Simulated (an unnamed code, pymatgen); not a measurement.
## Powder indexing, worked

A single-phase powder gives the lines below with Mo Kα1 X-rays, λ = 0.7093 Å. It contains Cd and Be.

The pattern is calculated, not measured: kinematic powder X-ray diffraction, neutral independent atoms without anomalous dispersion, Lorentz-polarisation factor of an unpolarised beam without monochromator (pymatgen; isotropic B of 0.49 Å² (Cd) and 0.95 Å² (Be)). Listed are the 25 strongest lines between 2° and 80°.

| 2θ (°) | I |
| --- | --- |
| 13.306 | 100.0 |
| 18.860 | 96.1 |
| 23.152 | 28.3 |
| 26.796 | 16.1 |
| 30.029 | 35.8 |
| 32.973 | 31.5 |
| 38.258 | 9.1 |
| 40.678 | 14.7 |
| 42.984 | 11.5 |
| 45.195 | 7.8 |
| 47.324 | 2.6 |
| 49.383 | 5.4 |
| 51.379 | 10.9 |
| 57.069 | 5.9 |
| 58.884 | 4.5 |
| 60.664 | 2.3 |
| 62.414 | 2.3 |
| 64.136 | 3.6 |
| 65.833 | 1.9 |
| 69.163 | 1.5 |
| 70.801 | 1.5 |
| 72.422 | 3.8 |
| 74.028 | 1.3 |
| 77.204 | 2.5 |
| 78.777 | 1.8 |

**Task.** Index the lines, give the cell and say what the absences tell of the space group.

Take 1/d² = (2 sin θ/λ)² for each line. The values are whole multiples N of one number, 0.106720 Å⁻², so the metric is cubic with N = h² + k² + l².

```
2θ (°)  1/d² (Å⁻²)   N       hkl  a = d√N (Å)
13.306     0.10672   1       100       3.0611
18.860     0.21343   2       110       3.0612
23.152     0.32015   3       111       3.0611
26.796     0.42688   4       200       3.0611
30.029     0.53360   5       210       3.0611
32.973     0.64031   6       211       3.0611
38.258     0.85377   8       220       3.0611
40.678     0.96049   9  221, 300       3.0611
42.984     1.06719  10       310       3.0611
45.195     1.17392  11       311       3.0611
47.324     1.28064  12       222       3.0611
49.383     1.38738  13       320       3.0611
51.379     1.49405  14       321       3.0611
57.069     1.81421  17  410, 322       3.0611
```

(The table shows the first 14 lines; the rest index alike.) Cell: a = 3.0611 Å; volume 28.7 Å³.

In the true structure no condition holds for general hkl: the lattice is primitive. The space group sets no further condition on zones or rows. Absences alone leave P23, Pm-3, P432, P-43m and Pm-3m; intensities must choose among them.

The lines alone don't give the cell's content. In the model, 1 formula unit of BeCd fills the cell, 14.3 Å³ a site, density 7.03 g/cm³.

The pattern was computed from this structure, BeCd, Pm-3m (no. 221):

```csv
site,atom,x,y,z
1b,Cd,1/2,1/2,1/2
1a,Be,0,0,0
```

The structure is made up (other elements in a known structure type) and was relaxed with DFT (PBEsol) in that symmetry; it need not be stable.

Run times and hardware (BeCd), all on 4 threads of Intel Xeon Platinum 8488C (Sapphire Rapids), shared host:

| program | run | level | atoms | k-mesh | cutoff | wall time |
| --- | --- | --- | --- | --- | --- | --- |
| pymatgen | X-ray powder pattern | – | – | – | – | 1.2 s |
| unnamed code | cell relaxation | PBEsol | 2 | 8×8×8 | 420 eV | 2.1 s |

[Logs are printed without paths, hosts, clocks, repeated set-up lines and the standing remarks that a program may print on its own settings, such as how far it seeks lower states.]

[A formula made up here can match a known compound.]
